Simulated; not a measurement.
# Al(111) + 1 ML N (hollow) / vacuum / Al(111) under bias, part 2 of 2

Does a monolayer on one electrode make the current depend on the sign of the bias? Case: Al(111) + 1 ML N (hollow) / vacuum / Al(111).

unnamed code; plane-wave DFT, PBE, PAW files; relaxation of a short slab with its outermost layers held; PAW set soft_1 (the session's first sound run).

So far. Step 2 (Relaxing the junction's middle): The largest force component on a free atom ends at 0.010 eV/Å, under the tolerance of 0.03, after 7 steps.

## Step 3: Current against voltage

Bulk layers are now laid under and over the relaxed middle, so that the leads repeat exactly. The density is solved on a 8×8 mesh with one point along the slab's normal, since vacuum closes the cell; the transmission takes a finer 18×18 mesh, because tunnelling weighs small parts of the zone. The current is taken at 300 K, and the energy step of 0.036 eV resolves that Fermi function; the density is filled with the wider smearing of 0.1 eV, which the coarser mesh needs. The outer part of each lead acts as a reservoir. Both signs of the bias are run because the two electrodes differ.

This step: plane-wave DFT, PBE, PAW files; density and current solved under bias between two reservoirs (Landauer), middle relaxed in a short slab, bulk layers laid on; PAW set soft_1.

System of this step: Al(111) + 1 ML N (hollow) / vacuum / Al(111). The cell holds 28 atoms: 27 Al and 1 N. Its edges and angles: a = 2.862 Å, b = 2.862 Å, c = 78.326 Å, α = 90.0°, β = 90.0°, γ = 120.0°. It derives from Al. Regions: left lead, 15 atoms (14 Al and 1 N); right lead, 13 atoms (13 Al). Vacuum lies along c.

Input file input.yaml:

```yaml
crystal:
  lattice:
    - [2.862347037, 0.0, 0.0]
    - [-1.4311735185, 2.4788652485, 0.0]
    - [0.0, 0.0, 78.3258076936]
  atoms:
    - { symbol: Al, position: [0.6666666667, 0.3333333333, 0.0893702881] }
    - { symbol: Al, position: [0.0, 0.0, 0.1192084301] }
    - { symbol: Al, position: [0.3333333333, 0.6666666667, 0.149046572] }
    - { symbol: Al, position: [0.6666666667, 0.3333333333, 0.178884714] }
    - { symbol: Al, position: [0.0, 0.0, 0.208722856] }
    - { symbol: Al, position: [0.3333333333, 0.6666666667, 0.2385609979] }
    - { symbol: Al, position: [0.6666666667, 0.3333333333, 0.2683991399] }
    - { symbol: Al, position: [0.0, 0.0, 0.2982372818] }
    - { symbol: Al, position: [0.3333333333, 0.6666666667, 0.3280754238] }
    - { symbol: Al, position: [0.6666666667, 0.3333333333, 0.3579135658] }
    - { symbol: Al, position: [0.0, 0.0, 0.3877517077] }
    - { symbol: Al, position: [0.3333333333, 0.6666666667, 0.4175898497] }
    - { symbol: Al, position: [0.6666666667, 0.3333333333, 0.4478163128] }
    - { symbol: Al, position: [0.0, 0.0, 0.4809994313] }
    - { symbol: "N", position: [0.6666666667, 0.3333333333, 0.4853921126] }
    - { symbol: Al, position: [0.0, 0.0, 0.551952591] }
    - { symbol: Al, position: [0.3333333333, 0.6666666667, 0.5824101503] }
    - { symbol: Al, position: [0.6666666667, 0.3333333333, 0.6122482923] }
    - { symbol: Al, position: [0.0, 0.0, 0.6420864342] }
    - { symbol: Al, position: [0.3333333333, 0.6666666667, 0.6719245762] }
    - { symbol: Al, position: [0.6666666667, 0.3333333333, 0.7017627182] }
    - { symbol: Al, position: [0.0, 0.0, 0.7316008601] }
    - { symbol: Al, position: [0.3333333333, 0.6666666667, 0.7614390021] }
    - { symbol: Al, position: [0.6666666667, 0.3333333333, 0.791277144] }
    - { symbol: Al, position: [0.0, 0.0, 0.821115286] }
    - { symbol: Al, position: [0.3333333333, 0.6666666667, 0.850953428] }
    - { symbol: Al, position: [0.6666666667, 0.3333333333, 0.8807915699] }
    - { symbol: Al, position: [0.0, 0.0, 0.9106297119] }
kpoints:
  mp_grid: { grid: [8, 8, 1] }
hamiltonian:
  xc: pbe
  pseudopotentials: { kind: paw, paw: { folder: soft_1 } }
scf:
  occupations: { method: fermi_dirac, width: 0.1 }
  max_iter: 80
output:
  current_voltage:
    leads: [[4, 5], [22, 23]]
    bias: [0.5, -0.5, 1.0, -1.0]
    kmesh: [18, 18]
    de: 0.036
    electrode_ends: [14, 15]
  write_potential: true
  write_density: true
  volumetric_format: npy
  elf: true
```

Launch:

```bash
> dft run input.yaml --threads 8 --pin off --max-ram 14336MiB --backend cpu --events-out ev --progress --plain --runs-dir out
```

Numbers of over 12 decimals in the logs are rounded to 6 here.

The log of the run:

```text
[...]
Crystal: 28 atoms, lattice volume = 555.751 Å³
Basis set: ecut = 420 eV, 10905 PW (Γ)
Bands: 71, of which v1, the nominal top of the filled ones, is band 43 counted from 1 (42 counted from 0)
Symmetry: 6 space group operations
[...]
k-points: 10 of 64 (time reversal used)
[...]
SCF iter   1: F=—  HF=-14902.730027 eV  |F-HF|=—  |Δ(HF+E_count)|=         —  Δρ=5.05e-2  dr2=6.57e1  ethr=3.10e-3  ⟨swp⟩=11.3  Hψ=4357  notcnv=0  defer=34
[...]
SCF iter  12: F=-14896.100811 eV  HF=-14896.100811 eV  |F-HF|=3.45e-9  |Δ(HF+E_count)|=   8.72e-9  Δρ=4.15e-7  dr2=4.14e-9  ethr=1.16e-10  ⟨swp⟩=40.9  Hψ=5719  notcnv=0
SCF 1 converged in 12 iterations: F = -14896.100811 eV  dr2 = 4.14e-9
[...]
bias +0 V, iteration  1: dr2 4.68e-2 eV, mean Fermi level 5.6500 eV
bias +0 V, iteration  2: dr2 4.02e-4 eV, mean Fermi level 5.6523 eV
bias +0 V, iteration  3: dr2 4.33e-5 eV, mean Fermi level 5.6520 eV
bias +0 V, iteration  4: dr2 1.48e-6 eV, mean Fermi level 5.6521 eV
bias +0 V, iteration  5: dr2 1.32e-7 eV, mean Fermi level 5.6521 eV
bias +0 V, iteration  6: dr2 6.82e-9 eV, mean Fermi level 5.6521 eV
bias +0.5 V, iteration  1: dr2 2.01e2 eV, mean Fermi level 5.6389 eV
bias +0.5 V, iteration  2: dr2 1.45e1 eV, mean Fermi level 5.6444 eV
bias +0.5 V, iteration  3: dr2 4.82e-2 eV, mean Fermi level 5.6473 eV
bias +0.5 V, iteration  4: dr2 1.00e-3 eV, mean Fermi level 5.6470 eV
bias +0.5 V, iteration  5: dr2 1.36e-4 eV, mean Fermi level 5.6471 eV
bias +0.5 V, iteration  6: dr2 6.47e-5 eV, mean Fermi level 5.6465 eV
bias +0.5 V, iteration  7: dr2 1.60e-6 eV, mean Fermi level 5.6468 eV
bias +0.5 V, iteration  8: dr2 3.14e-7 eV, mean Fermi level 5.6469 eV
bias +0.5 V, iteration  9: dr2 3.81e-8 eV, mean Fermi level 5.6469 eV
bias -0.5 V, iteration  1: dr2 5.69e-4 eV, mean Fermi level 5.6567 eV
bias -0.5 V, iteration  2: dr2 2.91e-5 eV, mean Fermi level 5.6588 eV
bias -0.5 V, iteration  3: dr2 1.60e-6 eV, mean Fermi level 5.6590 eV
bias -0.5 V, iteration  4: dr2 2.68e-7 eV, mean Fermi level 5.6592 eV
bias -0.5 V, iteration  5: dr2 2.45e-8 eV, mean Fermi level 5.6592 eV
bias +1 V, iteration  1: dr2 2.19e-3 eV, mean Fermi level 5.6368 eV
bias +1 V, iteration  2: dr2 4.14e-5 eV, mean Fermi level 5.6392 eV
bias +1 V, iteration  3: dr2 8.56e-6 eV, mean Fermi level 5.6399 eV
bias +1 V, iteration  4: dr2 6.63e-7 eV, mean Fermi level 5.6402 eV
bias +1 V, iteration  5: dr2 7.75e-8 eV, mean Fermi level 5.6403 eV
bias -1 V, iteration  1: dr2 2.24e-3 eV, mean Fermi level 5.6627 eV
bias -1 V, iteration  2: dr2 6.48e-5 eV, mean Fermi level 5.6643 eV
bias -1 V, iteration  3: dr2 7.24e-6 eV, mean Fermi level 5.6649 eV
bias -1 V, iteration  4: dr2 3.26e-7 eV, mean Fermi level 5.6652 eV
bias -1 V, iteration  5: dr2 4.74e-8 eV, mean Fermi level 5.6653 eV
transmission: 161 of 1517 steps passed
transmission: 309 of 1517 steps passed
[...]
transmission: 1517 of 1517 steps passed
[...]
SCF converged after 12 iterations
Free energy (F): -14896.100811 eV
[...]
Internal energy: -14895.738343 eV  (E = F + TS)
E sigma→0 (E₀):  -14895.919577 eV
Entropy (-TS):   -0.362469 eV (-12.945 meV/atom)
Fermi energy:    5.654343 eV
[...]
--- Band table (eV; the first three rows and the last of 10) ---
  k-point 0: bands = [... 39 lower, 5.8385, 6.8451, 6.9356, 7.9019, 8.0277, 8.8324, 9.0272, 9.4695, ... 24 higher]
  k-point 1: bands = [... 39 lower, 6.1791, 7.1850, 7.2679, 8.2380, 8.3513, 9.1714, 9.3478, 9.8150, ... 24 higher]
  k-point 2: bands = [... 39 lower, 6.9436, 7.5033, 7.5227, 7.8611, 7.8809, 8.0944, 8.0985, 8.2451, ... 24 higher]
  k-point 9: bands = [... 39 lower, 4.3954, 4.5203, 4.5212, 4.6291, 4.6425, 4.6936, 4.6979, 4.9079, ... 24 higher]
--- Current–voltage curve ---
  leads      : [4, 5] from 7.00 to 32.71 and [22, 23] from 45.62 to 71.33 Å, reservoirs outside 23.36 and 54.97
  electrodes : end at 38.02 and 43.23 Å
  density    : 112 bands, filled at a thermal energy of 1.000e-1 eV; current at 300 K
  bias (V)   current (A)   every other point   every other energy   edges, levels   drop (V)   electrons moved   misfit (meV)   iterations
        +0      0.0000e0            0.0000e0             0.0000e0        0.0000e0     +0.000            0.00e0           21.1   6
      +0.5     2.2381e-7           2.2546e-7            2.2381e-7      3.7007e-12     +0.497           6.63e-3           20.1   9
      -0.5    -1.9802e-7          -1.9678e-7           -1.9809e-7      2.8835e-11     -0.497          -6.66e-3           21.3   5
        +1     4.7732e-7           4.7756e-7            4.7756e-7      1.6813e-11     +0.993           1.32e-2           20.2   5
        -1    -3.7529e-7          -3.7307e-7           -3.7566e-7       1.1428e-9     -0.994          -1.33e-2           21.3   5
  At 0 V the conductance is 4.5802e-7 S, 6.4552e12 S/m².
```

It took 5.6 min on 8 threads of Arm Neoverse N1, shared host; peak memory 2.7 GiB; 34 min of CPU time.

This step gave:

| Property | Result |
| --- | --- |
| free energy | -14896.1008 eV |
| energy at zero smearing | -14895.9196 eV |
| Fermi energy | 5.654 eV |
| conductance at 0 V | 6.46e12 S/m² |
| conductance at 0 V per cell | 0.005911 G₀ |
| current at 0.5 V | 2.24e-7 A |
| voltage drop at 0.5 V | 0.4967 V |
| current at -0.5 V | -1.98e-7 A |
| voltage drop at -0.5 V | -0.4970 V |
| current at 1 V | 4.77e-7 A |
| voltage drop at 1 V | 0.9935 V |
| current at -1 V | -3.75e-7 A |
| voltage drop at -1 V | -0.9943 V |
| cell area | 7.095 Å² |
| I/V at the lowest positive bias, per cell | 0.005777 G₀ |

Cell area 7.095 Å². The current through one cell, I by bias:

| bias (V) | current through one cell, I (nA) |
| --- | --- |
| -1.000 | -375 |
| -0.500 | -198 |
| 0.000 | 0 |
| 0.500 | 224 |
| 1.000 | 477 |

Curves for up to five of the biases; the window between the two Fermi levels is ±V/2. Transmission per spin, zone mean against energy, zero at the mean Fermi level; read off at these points:

| energy (eV) | 0 V | 0.5 V | -0.5 V | 1 V | -1 V |
| --- | --- | --- | --- | --- | --- |
| -0.792 | - | - | - | 0.00472 | 0.00342 |
| -0.720 | - | - | - | 0.00451 | 0.00354 |
| -0.648 | - | - | - | 0.00468 | 0.00353 |
| -0.612 | - | - | - | 0.00476 | 0.00356 |
| -0.540 | - | 0.00459 | 0.00423 | 0.00484 | 0.00364 |
| -0.468 | - | 0.00457 | 0.00455 | 0.00505 | 0.00383 |
| -0.396 | - | 0.00473 | 0.00438 | 0.00509 | 0.00398 |
| -0.360 | - | 0.00483 | 0.00435 | 0.00553 | 0.00406 |
| -0.288 | 0.00485 | 0.00498 | 0.00457 | 0.00523 | 0.00415 |
| -0.216 | 0.00476 | 0.00563 | 0.00485 | 0.00542 | 0.00455 |
| -0.144 | 0.00488 | 0.00540 | 0.00475 | 0.00563 | 0.00451 |
| -0.108 | 0.00496 | 0.00550 | 0.00484 | 0.00576 | 0.00452 |
| -0.036 | 0.00510 | 0.00569 | 0.00487 | 0.00595 | 0.00480 |
| 0.000 | 0.00519 | 0.00581 | 0.00490 | 0.00601 | 0.00508 |
| 0.036 | 0.0223 | 0.00576 | 0.00506 | 0.00611 | 0.00495 |
| 0.108 | 0.00558 | 0.00582 | 0.00516 | 0.00645 | 0.00493 |
| 0.144 | 0.00562 | 0.00589 | 0.00523 | 0.00652 | 0.00508 |
| 0.216 | 0.00570 | 0.00604 | 0.00539 | 0.00698 | 0.00516 |
| 0.288 | 0.00609 | 0.00651 | 0.00617 | 0.00686 | 0.00527 |
| 0.360 | - | 0.00660 | 0.00582 | 0.00690 | 0.00547 |
| 0.396 | - | 0.00668 | 0.00594 | 0.00696 | 0.00556 |
| 0.468 | - | 0.00695 | 0.00613 | 0.00713 | 0.00576 |
| 0.540 | - | 0.00724 | 0.00639 | 0.00777 | 0.00614 |
| 0.612 | - | - | - | 0.00791 | 0.00632 |
| 0.648 | - | - | - | 0.00791 | 0.00635 |
| 0.720 | - | - | - | 0.00807 | 0.00658 |
| 0.792 | - | - | - | 0.00865 | 0.00692 |

Open channels of the leads at 0 V, zone mean against energy, zero at the Fermi level:

| energy (eV) | channels left | channels right |
| --- | --- | --- |
| -0.288 | 1.28 | 1.28 |
| -0.252 | 1.28 | 1.28 |
| -0.216 | 1.28 | 1.28 |
| -0.180 | 1.28 | 1.28 |
| -0.144 | 1.35 | 1.35 |
| -0.108 | 1.35 | 1.32 |
| -0.072 | 1.32 | 1.32 |
| -0.036 | 1.32 | 1.32 |
| 0.000 | 1.34 | 1.34 |
| 0.036 | 1.37 | 1.37 |
| 0.072 | 1.37 | 1.37 |
| 0.108 | 1.37 | 1.37 |
| 0.144 | 1.37 | 1.37 |
| 0.180 | 1.30 | 1.30 |
| 0.216 | 1.37 | 1.37 |
| 0.252 | 1.37 | 1.37 |
| 0.288 | 1.41 | 1.43 |

Table of Hartree potential energy less that at 0 V, planar mean by z:

| z (Å) | 0.5 V (eV) | -0.5 V (eV) | 1 V (eV) | -1 V (eV) |
| --- | --- | --- | --- | --- |
| 0 | -0.0162 | -0.00166 | -0.0226 | 0.00319 |
| 5 | 0.222 | -0.232 | 0.445 | -0.459 |
| 10 | 0.245 | -0.242 | 0.488 | -0.485 |
| 15 | 0.244 | -0.244 | 0.487 | -0.488 |
| 20 | 0.244 | -0.238 | 0.486 | -0.478 |
| 25 | 0.244 | -0.242 | 0.487 | -0.485 |
| 30 | 0.244 | -0.243 | 0.487 | -0.487 |
| 35 | 0.243 | -0.242 | 0.485 | -0.484 |
| 40 | 0.0448 | -0.0389 | 0.0915 | -0.0753 |
| 45 | -0.254 | 0.256 | -0.509 | 0.511 |
| 50 | -0.255 | 0.257 | -0.511 | 0.513 |
| 55 | -0.252 | 0.256 | -0.505 | 0.512 |
| 60 | -0.254 | 0.257 | -0.510 | 0.513 |
| 65 | -0.256 | 0.257 | -0.513 | 0.513 |
| 70 | -0.253 | 0.257 | -0.509 | 0.513 |
| 75 | -0.178 | 0.161 | -0.343 | 0.324 |

Valence density in the ca plane at fractional y = 0.333, with atoms of Al and N within 0.2 Å of it. It is the smooth field of the valence electrons, not physical close to the nuclei.

Values in e/Å³, 5 rows by 16 columns, each cell a mean:
```
0.2 0.2 0.2 0.2 0.2 0.1 0.2 0.6 1.7 0.2 0.0 0.0 0.1 0.2 0.1 0.2
0.2 0.1 0.1 0.2 0.2 0.1 0.2 0.9 3.0 0.3 0.0 0.0 0.1 0.2 0.1 0.2
0.2 0.2 0.2 0.2 0.2 0.1 0.2 0.6 1.7 0.2 0.0 0.0 0.1 0.2 0.1 0.2
0.2 0.2 0.2 0.2 0.2 0.2 0.1 0.2 0.3 0.1 0.0 0.0 0.1 0.2 0.2 0.2
0.2 0.2 0.2 0.2 0.2 0.2 0.1 0.2 0.3 0.1 0.0 0.0 0.1 0.2 0.2 0.2
```
Columns run along c (16.0 Å, from fractional 0.38 to 0.59 of the cell), rows up along a (2.9 Å). Atoms in or near the plane, at fractional coordinates: Al at (0.45, 0.67), N at (0.49, 0.67).

Electrostatic potential energy in the ca plane at fractional y = 0.333, with atoms of Al and N within 0.2 Å of it. With pseudopotentials it is smooth inside the atoms' cores, unlike the true potential.

Values in eV, 5 rows by 16 columns, each cell a mean:
```
  3   6   5   4  -1  -7   1   3  -6  10  10  10   7   3   6   4
  6   7   7   7  -4   7  -2   0 -12   8  10  10   9   6   8   7
  3   6   5   4  -1  -7   1   3  -6  10  10  10   7   3   6   4
 -5   2  -1  -2   5   2   6  -1   0   9  10  10   5  -6   3  -2
 -5   2  -1  -2   5   2   6  -1   0   9  10  10   5  -6   3  -2
```
Columns run along c (16.0 Å, from fractional 0.38 to 0.59 of the cell; values clipped at the 3rd and 97th percentile), rows up along a (2.9 Å). Atoms in or near the plane, at fractional coordinates: Al at (0.45, 0.67), N at (0.49, 0.67).

ELF in the ca plane at fractional y = 0.333, with atoms of Al and N within 0.2 Å of it. It is the smooth field of the valence electrons, not physical close to the nuclei.

Ten even steps from '0' (0.00) to '9' (0.85), each cell a mean:
```
77654456776665346534699997410000246887644566
76643345677762112544786698520000246787533346
66542235667761431544772388630000146777532345
77643345677762113534787798520000246787533356
77665556776665456533699986310000247888654566
66666676666556787532356642100000257887666676
55677776566546787532111211000000257876666776
66666666666556787533467753100000257887666676
```
Columns run along c (16.0 Å, from fractional 0.38 to 0.59 of the cell), rows up along a (2.9 Å). Atoms in or near the plane, at fractional coordinates: Al at (0.45, 0.67), N at (0.49, 0.67).

The biased cycles converged, and the potential of a lead differs from one period to the next by at most 21 meV, within some hundredths of an eV as wanted.

By hand: at 1 V the transmission averages 0.00616 per spin between −V/2 and V/2, so I ≈ G0 T V = 7.748×10⁻⁵ S × 0.00616 × 1 V = 4.8e-7 A, against 4.8e-7 A from the program's sum.

## Step 4: Slope of the curve

This step: plane-wave DFT, PBE, PAW files; density and current solved under bias between two reservoirs (Landauer), differences of the sweep; PAW set soft_1.

Table of dI/dV by differences by bias:

| bias (V) | dI/dV by differences (G0 a cell) |
| --- | --- |
| -0.750 | 0.00458 |
| -0.250 | 0.00511 |
| 0.250 | 0.00578 |
| 0.750 | 0.00654 |

Rectification, by row:

| \|V\| (V) | I(+V) / \|I(-V)\| |
| --- | --- |
| 0.5 | 1.13 |
| 1 | 1.272 |

## Step 5: Outcome

```json
{
  "conductance at 0 V": "6.5e12 S/m²",
  "current density at -1 V": "-5.29e12 A/m²",
  "current density at -0.5 V": "-2.79e12 A/m²",
  "current density at 0.5 V": "3.15e12 A/m²",
  "current density at 1 V": "6.73e12 A/m²",
  "voltage drop at 1 V": "0.993 V"
}
```

In words: The junction passes 6.7e12 A/m² at 1 V and has a conductance of 6.5e12 S/m² at 0 V. With 0.0059 G0 per surface cell the junction is in the tunnelling regime. 99.3 % of the bias falls between the cuts in the two leads at 1 V, the rest at the reservoirs. From 0.5 to 1 V in size, I/V changes by a factor of 1.1 on the positive branch (near linear) and 0.95 on the negative one (near linear). At ±1 V the current is 1.3 times larger when the lower lead has the higher Fermi level, and the half mesh gives the same sense (1.3). On every other k-point the current differs by up to 0.74 % (at 0.5 V), a sign, though no proof, that the mesh serves. After relaxation the N layer stands 0.34 Å over the lower face and 5.2 Å under the upper one. A full monolayer in a 1×1 cell is an idealisation; many of these adsorbates order at lower coverage.

[Logs are printed without paths, hosts, clocks, repeated set-up lines and the standing remarks that a program may print on its own settings, such as how far it seeks lower states.]

[Hosts, paths, dates, database ids (printed as entryN), source tags and the programs' standing remarks are cut or masked in the printed files.]
